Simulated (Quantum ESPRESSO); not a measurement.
# ordered Ga(1-x)Al(x)P in the cubic cell: a series in the share x of Al, part 4 of 5

Wanted: a table for ordered Ga(1-x)Al(x)P in the cubic cell against the share x of Al, and what can be fitted to it.

Quantum ESPRESSO 7.5; plane-wave DFT, LDA, GBRV ultrasoft pseudopotentials.

So far. Step 2 (Relaxing cell and ions, 0):  The last row is no step: it is a fresh SCF in the final cell with a new plane-wave basis, +2 meV from the row before.

### 5. Relaxing cell and ions, 0.25

System of this step: Ga(1-x)Al(x)P, x = 1/4, cubic cell. Symmetry: P-43m, No. 215, cubic system. The conventional cell has a = 5.411 Å, b = 5.411 Å, c = 5.411 Å, α = 90.00°, β = 90.00°, γ = 90.00°. Nearest to Al lie 4 P at 2.34 Å. Nearest to Ga lie 4 P at 2.34 Å. Nearest to P lie 1 Al at 2.34 Å and 3 Ga at 2.34 Å. Farther neighbours are not listed.

Input file m1.relax.in:

```
&control
  prefix = 'm1.relax'
  outdir = './out'
  pseudo_dir = './pseudo'
  nstep = 60
  forc_conv_thr = 0.0004
  calculation = 'vc-relax'
/
&system
  ibrav = 0
  nat = 8
  ntyp = 3
  ecutwfc = 50
  ecutrho = 250
  occupations = 'fixed'
/
&electrons
  conv_thr = 1e-10
  mixing_beta = 0.6
  electron_maxstep = 120
/
&ions
/
&cell
  cell_dofree = 'xyz'
  press_conv_thr = 0.3
/
ATOMIC_SPECIES
  Al  26.9815  al_lda_v1.uspp.F.UPF
  Ga  69.7230  ga_lda_v1.4.uspp.F.UPF
  P   30.9738  p_lda_v1.5.uspp.F.UPF
CELL_PARAMETERS angstrom
  5.41082000000000 0.00000000000000 0.00000000000000
  0.00000000000000 5.41082000000000 0.00000000000000
  0.00000000000000 0.00000000000000 5.41082000000000
ATOMIC_POSITIONS crystal
  Al  0.000000000000 0.000000000000 0.000000000000
  Ga  0.500000000000 0.500000000000 0.000000000000
  Ga  0.500000000000 0.000000000000 0.500000000000
  Ga  0.000000000000 0.500000000000 0.500000000000
  P   0.250000000000 0.250000000000 0.250000000000
  P   0.750000000000 0.750000000000 0.250000000000
  P   0.750000000000 0.250000000000 0.750000000000
  P   0.250000000000 0.750000000000 0.750000000000
K_POINTS automatic
  4 4 4 0 0 0
```

Command:

```sh
OMP_NUM_THREADS=1 mpirun -n 4 pw.x -nk 4 -in m1.relax.in > m1.relax.out
```

What it wrote:

```text
[banner, memory and clock lines left out]
Program PWSCF v.7.5 starts
[...]
Message from routine setup:
[...]
number of electrons       =        80.00
     number of Kohn-Sham states=           40
     kinetic-energy cutoff     =      50.0000  Ry
     charge density cutoff     =     250.0000  Ry
[...]
number of k points=    10
[...]
Dense  grid:    71591 G-vectors     FFT dimensions: (  54,  54,  54)
[...]
Starting wfcs are   56 randomized atomic wfcs
[...]
estimated scf accuracy    <      13.80457907 Ry
[...]
estimated scf accuracy    <       8.35455464 Ry
[...]
estimated scf accuracy    <       0.42258429 Ry
[...]
estimated scf accuracy    <       0.02848244 Ry
[...]
estimated scf accuracy    <       0.00246919 Ry
[...]
estimated scf accuracy    <       0.00021131 Ry
[...]
estimated scf accuracy    <       0.00013379 Ry
[...]
estimated scf accuracy    <       0.00000100 Ry
[...]
estimated scf accuracy    <       0.00000029 Ry
[...]
estimated scf accuracy    <       0.00000021 Ry
[...]
estimated scf accuracy    <          5.6E-09 Ry
[...]
estimated scf accuracy    <          5.7E-10 Ry
[...]
highest occupied level (ev):     7.0864
!    total energy              =   -1314.07892336 Ry
     estimated scf accuracy    <          2.6E-12 Ry
[...]
one-electron contribution =   -1264.77723212 Ry
     hartree contribution      =     659.83528603 Ry
     xc contribution           =    -171.34158399 Ry
     ewald contribution        =    -537.79539328 Ry
     convergence has been achieved in  13 iterations
[...]
Total force =     0.003879     Total SCF correction =     0.000001
[...]
estimated scf accuracy    <       0.00000143 Ry
[...]
estimated scf accuracy    <       0.00000047 Ry
[...]
estimated scf accuracy    <       0.00000003 Ry
[...]
estimated scf accuracy    <          4.8E-09 Ry
[...]
estimated scf accuracy    <          3.2E-10 Ry
[...]
highest occupied level (ev):     7.1167
!    total energy              =   -1314.07899598 Ry
     estimated scf accuracy    <          1.0E-11 Ry
[...]
one-electron contribution =   -1264.17276245 Ry
     hartree contribution      =     659.61193198 Ry
     xc contribution           =    -171.35266480 Ry
     ewald contribution        =    -538.16550071 Ry
     convergence has been achieved in   6 iterations
[...]
Total force =     0.002693     Total SCF correction =     0.000001
[...]
estimated scf accuracy    <       0.00000221 Ry
[...]
estimated scf accuracy    <       0.00000049 Ry
[...]
estimated scf accuracy    <       0.00000004 Ry
[...]
estimated scf accuracy    <          7.1E-09 Ry
[...]
estimated scf accuracy    <          5.8E-10 Ry
[...]
estimated scf accuracy    <          1.8E-11 Ry
[...]
estimated scf accuracy    <          1.8E-12 Ry
[...]
highest occupied level (ev):     7.1559
!    total energy              =   -1314.07903133 Ry
     estimated scf accuracy    <          7.3E-14 Ry
[...]
one-electron contribution =   -1263.43339817 Ry
     hartree contribution      =     659.34322225 Ry
     xc contribution           =    -171.36688249 Ry
     ewald contribution        =    -538.62197292 Ry
     convergence has been achieved in   8 iterations
[...]
Total force =     0.000734     Total SCF correction =     0.000000
[...]
number of electrons       =        80.00
     number of Kohn-Sham states=           40
     kinetic-energy cutoff     =      50.0000  Ry
     charge density cutoff     =     250.0000  Ry
[...]
number of k points=    10
[...]
Dense  grid:    71015 G-vectors     FFT dimensions: (  54,  54,  54)
[...]
Starting wfcs are   56 randomized atomic wfcs
[...]
estimated scf accuracy    <      17.56594108 Ry
[...]
estimated scf accuracy    <      12.40331439 Ry
[...]
estimated scf accuracy    <       0.88098039 Ry
[...]
estimated scf accuracy    <       0.11107937 Ry
[...]
estimated scf accuracy    <       0.00150540 Ry
[...]
estimated scf accuracy    <       0.00047084 Ry
[...]
estimated scf accuracy    <       0.00012914 Ry
[...]
estimated scf accuracy    <       0.00000495 Ry
[...]
estimated scf accuracy    <       0.00000291 Ry
[...]
estimated scf accuracy    <       0.00000029 Ry
[...]
estimated scf accuracy    <       0.00000007 Ry
[...]
estimated scf accuracy    <          3.2E-09 Ry
[...]
estimated scf accuracy    <          5.3E-09 Ry
[...]
estimated scf accuracy    <          1.1E-10 Ry
[...]
estimated scf accuracy    <          1.7E-10 Ry
[...]
estimated scf accuracy    <          6.5E-11 Ry
[...]
estimated scf accuracy    <          1.0E-11 Ry
[...]
highest occupied level (ev):     7.1559
!    total energy              =   -1314.07898622 Ry
     estimated scf accuracy    <          6.8E-13 Ry
[...]
one-electron contribution =   -1263.43336168 Ry
     hartree contribution      =     659.34323572 Ry
     xc contribution           =    -171.36688732 Ry
     ewald contribution        =    -538.62197293 Ry
     convergence has been achieved in  18 iterations
[...]
Total force =     0.000734     Total SCF correction =     0.000001
[...]
```

The job ended after 1.7 min (4 MPI ranks of Arm Neoverse V2, shared host; peak memory 0.6 GiB; 6.7 min of CPU time).

Step by step:

```tsv
step	energy less that of the first step (eV)	largest force (eV/Å)	volume (Å³)
1	0.0000	0.0499	158.41
2	-0.0010	0.0346	158.04
3	-0.0015	0.0094	157.57
4	-0.0009	0.0094	157.57
```

```tsv
conventional cell, symmetrised	before	after	change
a (Å)	5.411	5.401	-0.2 %
b (Å)	5.411	5.401	-0.2 %
c (Å)	5.411	5.401	-0.2 %
volume (Å³/atom)	19.80	19.70	-0.5 %
```

 The last row is no step: it is a fresh SCF in the final cell with a new plane-wave basis, +1 meV from the row before.

Numbers from this step:

| Property | Result |
| --- | --- |
| free energy | -17878.9554 eV |
| valence top, on the run's zero | 7.156 eV |

### 6. Ground state, 0.25

Input file m1.scf.in:

```
&control
  prefix = 'm1.scf'
  outdir = './out'
  pseudo_dir = './pseudo'
  calculation = 'scf'
  tprnfor = .true.
/
&system
  ibrav = 0
  nat = 8
  ntyp = 3
  ecutwfc = 40
  ecutrho = 200
  occupations = 'fixed'
  nbnd = 44
/
&electrons
  conv_thr = 1e-09
  mixing_beta = 0.6
  electron_maxstep = 120
/
ATOMIC_SPECIES
  Al  26.9815  al_lda_v1.uspp.F.UPF
  Ga  69.7230  ga_lda_v1.4.uspp.F.UPF
  P   30.9738  p_lda_v1.5.uspp.F.UPF
CELL_PARAMETERS angstrom
  5.40123786000000 0.00000000000000 0.00000000000000
  0.00000000000000 5.40123786000000 0.00000000000000
  0.00000000000000 0.00000000000000 5.40123786000000
ATOMIC_POSITIONS crystal
  Al  0.000000000000 0.000000000000 0.000000000000
  Ga  0.500000000000 0.500000000000 0.000000000000
  Ga  0.500000000000 0.000000000000 0.500000000000
  Ga  0.000000000000 0.500000000000 0.500000000000
  P   0.250287287200 0.250287287200 0.250287287200
  P   0.749712712800 0.749712712800 0.250287287200
  P   0.749712712800 0.250287287200 0.749712712800
  P   0.250287287200 0.749712712800 0.749712712800
K_POINTS automatic
  6 6 6 0 0 0
```

Command:

```sh
OMP_NUM_THREADS=1 mpirun -n 4 pw.x -nk 4 -in m1.scf.in > m1.scf.out
```

What it wrote:

```text
[banner, memory and clock lines left out]
Program PWSCF v.7.5 starts
[...]
Message from routine setup:
[...]
number of electrons       =        80.00
     number of Kohn-Sham states=           44
     kinetic-energy cutoff     =      40.0000  Ry
     charge density cutoff     =     200.0000  Ry
[...]
number of k points=    20
[...]
Dense  grid:    50685 G-vectors     FFT dimensions: (  45,  45,  45)
[...]
Starting wfcs are   56 randomized atomic wfcs
[...]
estimated scf accuracy    <      14.33633595 Ry
[...]
estimated scf accuracy    <       8.97173818 Ry
[...]
estimated scf accuracy    <       0.46057210 Ry
[...]
estimated scf accuracy    <       0.06054944 Ry
[...]
estimated scf accuracy    <       0.00366925 Ry
[...]
estimated scf accuracy    <       0.00021499 Ry
[...]
estimated scf accuracy    <       0.00005345 Ry
[...]
estimated scf accuracy    <       0.00000027 Ry
[...]
estimated scf accuracy    <       0.00000016 Ry
[...]
estimated scf accuracy    <       0.00000003 Ry
[...]
estimated scf accuracy    <          2.6E-09 Ry
[...]
highest occupied, lowest unoccupied level (ev):     7.1547    8.5870
!    total energy              =   -1314.07181423 Ry
     estimated scf accuracy    <          3.1E-10 Ry
[...]
one-electron contribution =   -1263.43841827 Ry
     hartree contribution      =     659.35775292 Ry
     xc contribution           =    -171.36917591 Ry
     ewald contribution        =    -538.62197298 Ry
     convergence has been achieved in  12 iterations
[...]
Total force =     0.000811     Total SCF correction =     0.000001
[...]
```

Wall time 33 s (4 MPI ranks); peak memory 0.45 GiB.

Read from the output:

* free energy: -17878.8578 eV
* valence top, on the run's zero: 7.155 eV
* conduction bottom, on the run's zero: 8.587 eV
* gap by band count: 1.432 eV

### 7. Complex band structure, 0.25

Input file m1.cbs.in:

```
&inputcond
  outdir = './out'
  prefixl = 'm1.scf'
  band_file = 'm1.cbs'
  ikind = 0
  ewind = 4.0
  epsproj = 1e-05
  nz1 = 7
  energy0 = 3.5
  denergy = -0.1
/
3
  0.00000000 0.00000000 1.00000000
  0.50000000 0.00000000 1.00000000
  0.50000000 0.50000000 1.00000000
46
```

Command:

```sh
OMP_NUM_THREADS=1 mpirun -n 4 pwcond.x -in m1.cbs.in > m1.cbs.out
```

What it wrote:

```text
[banner, memory and clock lines left out]
Program PWCOND v.7.5 starts

          URL

     ./out/m1.scf.save/

     IMPORTANT: XC functional enforced from input :
     Exchange-correlation= PZ
                           (   1   1   0   0   0   0   0)
     Any further DFT definition will be discarded
     Please, verify this is what you really want

     Check: negative core charge=   -0.000001
     Reading collected, re-writing distributed wavefunctions

===== INPUT FILE containing the left lead =====

     GEOMETRY:

     lattice parameter (alat)  =      10.2069  a.u.
[...]
Right moving states:
   k1(2pi/a)   k2(2pi/a)   E-Ef (eV)
 Left moving states:
   k1(2pi/a)   k2(2pi/a)   E-Ef (eV)

---  E-Ef =   -1.0000000  k =    0.5000000   0.5000000
---  ie =         46  ik =          3
 Nchannels of the left tip =            0
 Right moving states:
   k1(2pi/a)   k2(2pi/a)   E-Ef (eV)
 Left moving states:
   k1(2pi/a)   k2(2pi/a)   E-Ef (eV)

Note: The following floating-point exceptions are signalling: IEEE_UNDERFLOW_FLAG
Note: The following floating-point exceptions are signalling: IEEE_UNDERFLOW_FLAG
Note: The following floating-point exceptions are signalling: IEEE_UNDERFLOW_FLAG
Note: The following floating-point exceptions are signalling: IEEE_UNDERFLOW_FLAG
```

Wall time 19 min (4 MPI ranks); peak memory 0.65 GiB; 78 min of CPU time.

K across = (0, 0) in the cell's reciprocal vectors; values within 0.0025 1/Å of each other count once, columns are sorted by size at each energy, a dash where no further value was kept. The Im kz of the slowest decaying states by energy, zero at the highest filled level of the SCF mesh:

```tsv
energy (eV)	decay 1 (Å⁻¹)	decay 2 (Å⁻¹)	decay 3 (Å⁻¹)
-1.00	0.278	0.289	0.305
-0.80	0.279	0.288	0.309
-0.60	0.277	0.285	0.309
-0.40	0.273	0.279	0.308
-0.10	0.263	0.302	0.62
0.00	0.008	0.259	0.299
0.10	0.058	0.102	0.252
0.30	0.095	0.173	0.234
0.50	0.116	0.215	0.227
0.70	0.128	0.21	0.219
0.90	0.134	0.184	0.188
1.10	0.135	0.149	0.161
1.40	0.057	0.061	0.102
1.60	0.092	0.27	0.287
1.80	0.057	0.237	0.29
2.00	0.202	0.289	1.39
2.20	0.025	0.164	0.285
2.40	0.121	0.279	1.35
2.60	0.055	0.27	1.33
2.90	0.249	1.31	1.45
3.10	0.029	0.231	1.29
3.30	0.029	0.208	1.28
3.50	0.021	0.179	1.26
```

### 8. Relaxing cell and ions, 0.5

System of this step: Ga(1-x)Al(x)P, x = 2/4, cubic cell. It takes space group P-4m2 (No. 115, tetragonal). Conventional cell: a = 3.826 Å, b = 3.826 Å, c = 5.411 Å, α = 90.00°, β = 90.00°, γ = 90.00°. Nearest to Al lie 4 P at 2.34 Å. Ga has 4 P at 2.34 Å nearest. P has 2 Al at 2.34 Å and 2 Ga at 2.34 Å nearest. Farther neighbours are not listed.

Input file m2.relax.in:

```
&control
  prefix = 'm2.relax'
  outdir = './out'
  pseudo_dir = './pseudo'
  nstep = 60
  forc_conv_thr = 0.0004
  calculation = 'vc-relax'
/
&system
  ibrav = 0
  nat = 8
  ntyp = 3
  ecutwfc = 50
  ecutrho = 250
  occupations = 'fixed'
/
&electrons
  conv_thr = 1e-10
  mixing_beta = 0.6
  electron_maxstep = 120
/
&ions
/
&cell
  cell_dofree = 'xyz'
  press_conv_thr = 0.3
/
ATOMIC_SPECIES
  Al  26.9815  al_lda_v1.uspp.F.UPF
  Ga  69.7230  ga_lda_v1.4.uspp.F.UPF
  P   30.9738  p_lda_v1.5.uspp.F.UPF
CELL_PARAMETERS angstrom
  5.41082000000000 0.00000000000000 0.00000000000000
  0.00000000000000 5.41082000000000 0.00000000000000
  0.00000000000000 0.00000000000000 5.41082000000000
ATOMIC_POSITIONS crystal
  Al  0.000000000000 0.000000000000 0.000000000000
  Ga  0.500000000000 0.500000000000 0.000000000000
  Al  0.500000000000 0.000000000000 0.500000000000
  Ga  0.000000000000 0.500000000000 0.500000000000
  P   0.250000000000 0.250000000000 0.250000000000
  P   0.750000000000 0.750000000000 0.250000000000
  P   0.750000000000 0.250000000000 0.750000000000
  P   0.250000000000 0.750000000000 0.750000000000
K_POINTS automatic
  4 4 4 0 0 0
```

Command:

```sh
OMP_NUM_THREADS=1 mpirun -n 4 pw.x -nk 4 -in m2.relax.in > m2.relax.out
```

What it wrote:

```text
[banner, memory and clock lines left out]
Program PWSCF v.7.5 starts
[...]
Message from routine setup:
[...]
number of electrons       =        64.00
     number of Kohn-Sham states=           32
     kinetic-energy cutoff     =      50.0000  Ry
     charge density cutoff     =     250.0000  Ry
[...]
number of k points=    18
[...]
Dense  grid:    71591 G-vectors     FFT dimensions: (  54,  54,  54)
[...]
Starting wfcs are   48 randomized atomic wfcs
[...]
estimated scf accuracy    <       5.23936117 Ry
[...]
estimated scf accuracy    <       2.73280293 Ry
[...]
estimated scf accuracy    <       0.08146061 Ry
[...]
estimated scf accuracy    <       0.00350548 Ry
[...]
estimated scf accuracy    <       0.00153038 Ry
[...]
estimated scf accuracy    <       0.00039410 Ry
[...]
estimated scf accuracy    <       0.00000298 Ry
[...]
estimated scf accuracy    <       0.00000631 Ry
[...]
estimated scf accuracy    <       0.00000125 Ry
[...]
estimated scf accuracy    <       0.00000002 Ry
[...]
estimated scf accuracy    <          2.6E-09 Ry
[...]
estimated scf accuracy    <          4.4E-10 Ry
[...]
highest occupied level (ev):     6.4320
!    total energy              =    -905.77574497 Ry
     estimated scf accuracy    <          9.7E-11 Ry
[...]
one-electron contribution =    -895.23343757 Ry
     hartree contribution      =     470.12039796 Ry
     xc contribution           =    -127.83676470 Ry
     ewald contribution        =    -352.82594066 Ry
     convergence has been achieved in  13 iterations
[...]
Total force =     0.003852     Total SCF correction =     0.000015
[...]
estimated scf accuracy    <       0.00000151 Ry
[...]
estimated scf accuracy    <       0.00000097 Ry
[...]
estimated scf accuracy    <       0.00000002 Ry
[...]
estimated scf accuracy    <       0.00000001 Ry
[...]
estimated scf accuracy    <          2.0E-09 Ry
[...]
estimated scf accuracy    <          4.3E-10 Ry
[...]
highest occupied level (ev):     6.4267
!    total energy              =    -905.77576021 Ry
     estimated scf accuracy    <          3.2E-12 Ry
[...]
one-electron contribution =    -895.42556665 Ry
     hartree contribution      =     470.20431426 Ry
     xc contribution           =    -127.83458918 Ry
     ewald contribution        =    -352.71991863 Ry
     convergence has been achieved in   7 iterations
[...]
Total force =     0.002652     Total SCF correction =     0.000003
[...]
estimated scf accuracy    <       0.00000152 Ry
[...]
estimated scf accuracy    <       0.00000095 Ry
[...]
estimated scf accuracy    <       0.00000002 Ry
[...]
estimated scf accuracy    <       0.00000001 Ry
[...]
estimated scf accuracy    <          2.2E-09 Ry
[...]
estimated scf accuracy    <          4.9E-10 Ry
[...]
estimated scf accuracy    <          3.4E-12 Ry
[...]
estimated scf accuracy    <          2.2E-12 Ry
[...]
highest occupied level (ev):     6.4223
!    total energy              =    -905.77576977 Ry
     estimated scf accuracy    <          6.1E-13 Ry
[...]
one-electron contribution =    -895.61144511 Ry
     hartree contribution      =     470.28702549 Ry
     xc contribution           =    -127.83278166 Ry
     ewald contribution        =    -352.61856849 Ry
     convergence has been achieved in   9 iterations
[...]
Total force =     0.001338     Total SCF correction =     0.000002
[...]
estimated scf accuracy    <       0.00000117 Ry
[...]
estimated scf accuracy    <       0.00000070 Ry
[...]
estimated scf accuracy    <       0.00000002 Ry
[...]
estimated scf accuracy    <       0.00000001 Ry
[...]
estimated scf accuracy    <          2.1E-09 Ry
[...]
estimated scf accuracy    <          7.2E-10 Ry
[...]
estimated scf accuracy    <          1.1E-12 Ry
[...]
estimated scf accuracy    <          6.6E-12 Ry
[...]
estimated scf accuracy    <          2.6E-12 Ry
[...]
highest occupied level (ev):     6.4196
!    total energy              =    -905.77577446 Ry
     estimated scf accuracy    <          2.8E-14 Ry
[...]
one-electron contribution =    -895.76186756 Ry
     hartree contribution      =     470.35583808 Ry
     xc contribution           =    -127.83168428 Ry
     ewald contribution        =    -352.53806070 Ry
     convergence has been achieved in  10 iterations
[...]
Total force =     0.000072     Total SCF correction =     0.000000
[...]
number of electrons       =        64.00
     number of Kohn-Sham states=           32
     kinetic-energy cutoff     =      50.0000  Ry
     charge density cutoff     =     250.0000  Ry
[...]
number of k points=    18
[...]
Dense  grid:    71591 G-vectors     FFT dimensions: (  54,  54,  54)
[...]
Starting wfcs are   48 randomized atomic wfcs
[...]
estimated scf accuracy    <       6.81422116 Ry
[...]
estimated scf accuracy    <       4.54331607 Ry
[...]
estimated scf accuracy    <       0.20979426 Ry
[...]
estimated scf accuracy    <       0.01752818 Ry
[...]
estimated scf accuracy    <       0.00281031 Ry
[...]
estimated scf accuracy    <       0.00078077 Ry
[...]
estimated scf accuracy    <       0.00003542 Ry
[...]
estimated scf accuracy    <       0.00002009 Ry
[...]
estimated scf accuracy    <       0.00000156 Ry
[...]
estimated scf accuracy    <       0.00000005 Ry
[...]
estimated scf accuracy    <       0.00000005 Ry
[...]
estimated scf accuracy    <          1.7E-09 Ry
[...]
estimated scf accuracy    <          1.1E-09 Ry
[...]
estimated scf accuracy    <          3.3E-11 Ry
[...]
estimated scf accuracy    <          7.2E-11 Ry
[...]
estimated scf accuracy    <          1.2E-12 Ry
[...]
highest occupied level (ev):     6.4196
!    total energy              =    -905.77577799 Ry
     estimated scf accuracy    <          6.4E-13 Ry
[...]
one-electron contribution =    -895.76185890 Ry
     hartree contribution      =     470.35582524 Ry
     xc contribution           =    -127.83168362 Ry
     ewald contribution        =    -352.53806070 Ry
     convergence has been achieved in  17 iterations
[...]
Total force =     0.000073     Total SCF correction =     0.000002
[...]
```

Wall time 2.4 min (4 MPI ranks); peak memory 0.69 GiB.

Little changed from the start: no atom moved by 0.005 Å and no cell edge by 0.1 %.

 The last row is no step: it is a fresh SCF in the final cell with a new plane-wave basis, -0 meV from the row before.

This step gave:

| Property | Result |
| --- | --- |
| free energy | -12323.7073 eV |
| valence top, on the run's zero | 6.420 eV |

(Part 4 of 5 ends here.)

[Logs are printed without paths, hosts, clocks, repeated set-up lines and the standing remarks that a program may print on its own settings, such as how far it seeks lower states.]

[Hosts, paths, dates, database ids (printed as entryN), source tags and the programs' standing remarks are cut or masked in the printed files.]

[Maps of the electrostatic potential energy from the unnamed code leave out the sawtooth potential of an applied field or a dipole correction, so their vacuum need not be flat; planar profiles and work functions include it.]
